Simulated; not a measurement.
# Calculated records

Lattice dynamics of BeAlSiH (built on the sites of a database entry of SrAlSiH). Symmetry: P3m1, No. 156, trigonal system. Conventional cell: a = 2.687 Å, b = 2.687 Å, c = 6.816 Å, α = 90.00°, β = 90.00°, γ = 120.00°. Nearest to Be lie 3 H at 1.68 Å and 3 Si at 2.44 Å. Al has 1 H at 1.98 Å and 6 Al at 2.69 Å and 3 Si at 2.79 Å nearest. Nearest to Si lie 3 Be at 2.44 Å and 6 Si at 2.69 Å and 3 Al at 2.79 Å. Nearest to H lie 3 Be at 1.68 Å and 1 Al at 1.98 Å. Farther neighbours are not listed. The calculation used DFT PBEsol, scalar-relativistic, plane waves, norm-conserving pseudopotentials, with cutoff 1197.3 eV, 15×15×6 k-mesh, 3×3×1 q-mesh, Methfessel-Paxton occupations, smearing width 0.15 eV in one of its runs. The space group (within 0.01 Å) is P3m1. The volume per atom is 10.7 Å³, the electronic character is no gap on this mesh and the highest optical mode at the zone centre (no LO-TO term) is 911 cm⁻¹. The lowest optical zone-centre mode is 88.8 cm⁻¹ and the lowest mode on the q mesh (acoustic modes at Γ apart) is -80.3 cm⁻¹. For “imaginary modes on the 3×3×1 q mesh” the answer is yes. It took 2 runs, 37 min in all on 4 threads of Arm Neoverse N1, shared host (the runs of this entry). Modes are clearly imaginary (beyond 10i cm⁻¹) at 1 of the 3 irreducible wavevectors, most at q = (0.333, 0.333, 0) (80.3i cm⁻¹), so this structure is not a minimum of the energy. The optical modes at Γ span 89 to 911 cm⁻¹. The structure was built from a prototype and need not be the compound's stable phase. The program's warnings: eigensolver not converged, phonon interpolation lacks quadrupole term and vibrations at or below zero. The q mesh is too sparse to interpolate, so only the solved wavevectors are given. With no gap, or one that is small against the smearing, the frequencies hang on the k mesh and the smearing, most of all near Kohn anomalies. A phonon run warned that its eigensolver left some bands unconverged in a pass. The starting cell was built on a prototype and not taken from a measurement, so the phase need not exist. These are harmonic frequencies at zero temperature: anharmonic shifts, linewidths and thermal expansion are left out.

[Hosts, paths, dates, database ids (printed as entryN), source tags and the programs' standing remarks are cut or masked in the printed files.]
